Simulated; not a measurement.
Entries from a set of simulations; values are calculated unless marked as measured.

### Ti-Pt-Pt-Ti stack of (100) layers: Migdal–Eliashberg transition temperature

The cell holds 4 atoms: 2 Ti and 2 Pt. Cell: a = 2.723 Å, b = 2.723 Å, c = 35.560 Å, α = 90.0°, β = 90.0°, γ = 90.0°. Vacuum lies along c.

```xyz
4
Lattice="2.7228 0.0000 0.0000 0.0000 2.7228 0.0000 0.0000 0.0000 35.5600" Properties=species:S:1:pos:R:3
Ti    0.0000    0.0000    5.5022
Pt    1.3614    1.3614    7.3653
Pt    0.0000    0.0000    9.5147
Ti    1.3614    1.3614   11.3778
```

```yaml
method: DFT PBEsol, scalar-relativistic, plane waves, PAW; PAW set soft_1
program: unnamed code
settings_of_one_run: cutoff 420 eV, 12×12×1 k-mesh, Methfessel-Paxton occupations, smearing width 0.2 eV, 16×16×1 scattering mesh, 3×3×1 q-mesh, PAW set soft 1
cost: 10 runs, 46 min in all on 4 threads of Arm Neoverse V1, shared host (the runs of this entry)
notes: Values taken over the cell’s volume include its vacuum. The program’s warnings: eigensolver not converged and symmetry narrowed by fft grid. The resistivity is not converged: the component that moves most changes by 40 % between the two finest meshes at 300 K. No spin–orbit coupling, which matters for Pt. The structure is a hand-built model. By the run’s own test λ is not converged in the fine mesh: it moves by 27 % between the two finest. The run’s transport test calls it not converged in the mesh; ρ(300 K) moves by 40 % in the component that moves most. μ* is a typed number, phonons are harmonic, and spin fluctuations are left out; at μ* = 0.13 McMillan’s formula turns 1 % in λ into about 4.9 % in Tc.
meshes: q 3×3×1, k 12×12×1, scattering 16×16×1
coupling_constant_lambda: 0.507
log_mean_phonon_energy_omega_log: 13.6 meV
allen_dynes_tc_at_mu_star_0p1: 2.08 K
allen_dynes_tc_at_mu_star_0p13: 1.27 K
anisotropic_eliashberg_tc_at_mu_star_0p1: 3.15 K
anisotropic_eliashberg_tc_at_mu_star_0p13: 2.32 K
```

In the last run (PBEsol, q 3×3×1, k 12×12×1, scattering 16×16×1), with λ = 0.51 and ħω_log = 13.6 meV, Tc at μ* = 0.13 is 1.2 K by McMillan's formula, 1.3 K by Allen and Dynes's and 2.3 K by the anisotropic Eliashberg equations. Raising μ* from 0.10 to 0.16 lowers the Allen–Dynes value from 2.1 to 0.68 K.

[Logs are printed without paths, hosts, clocks, repeated set-up lines and the standing remarks that a program may print on its own settings, such as how far it seeks lower states.]

[Hosts, paths, dates, database ids (printed as entryN), source tags and the programs' standing remarks are cut or masked in the printed files.]
